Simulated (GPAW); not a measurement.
## The basis that the transmission of a carbon nanotube (4, 4); one C replaced by Si needs

The cell holds 192 atoms: 191 C and 1 Si. Cell: a = 13.424 Å, b = 13.424 Å, c = 29.514 Å, α = 90.0°, β = 90.0°, γ = 90.0°. Regions: left lead, 80 atoms (80 C); channel, 32 atoms (31 C and 1 Si); right lead, 80 atoms (80 C). Vacuum lies along a and b. The structure is stacked along c, and the current runs across the ab planes.

| Item | Value |
| --- | --- |
| method | GPAW LCAO, PAW setups; Landauer transmission from Green's functions with principal layers (ASE), zero bias (and 1 further level or step) |
| program | GPAW 26.7.0 |
| settings of one run | szp(dzp) basis, PBE, grid spacing 0.2 Å, smearing width 0.1 eV, energies (-2, 2, 0.05) eV, broadening 0.0001 eV, 1×1×3 SCF mesh, 15 k-points along the leads, period 7.37854 Å, temperature 200 K, bias (0.1, 0.2, 0.5, 1, 1.5, 2) V, repeats 2 |
| cost | 3 runs, 1.6 h in all on 1 thread of Intel Xeon Platinum 8259CL at 2.50GHz (Skylake/Cascade Lake), shared host (the runs of this entry) |
| notes | The geometry was built from estimated bond lengths and not relaxed, so the numbers describe this model structure. The currents use the zero-bias T(E) throughout, which holds only while the bias is small against the distance to the nearest feature. |
| conductance | 1.96 G₀ |
| transmission at the Fermi level, mean of the spins | 1.96 |
| thermopower | about 0 (under 1.5 μV/K) |

In the szp basis the junction conducts 1.96 G₀ at 200 K, with T = 1.96 a spin at the Fermi level; the sz basis reaches that conductance within 10 %. At the Fermi level two eigenchannels carry the current (1.00 and 0.96).

[Hosts, paths, dates, database ids (printed as entryN), source tags and the programs' standing remarks are cut or masked in the printed files.]
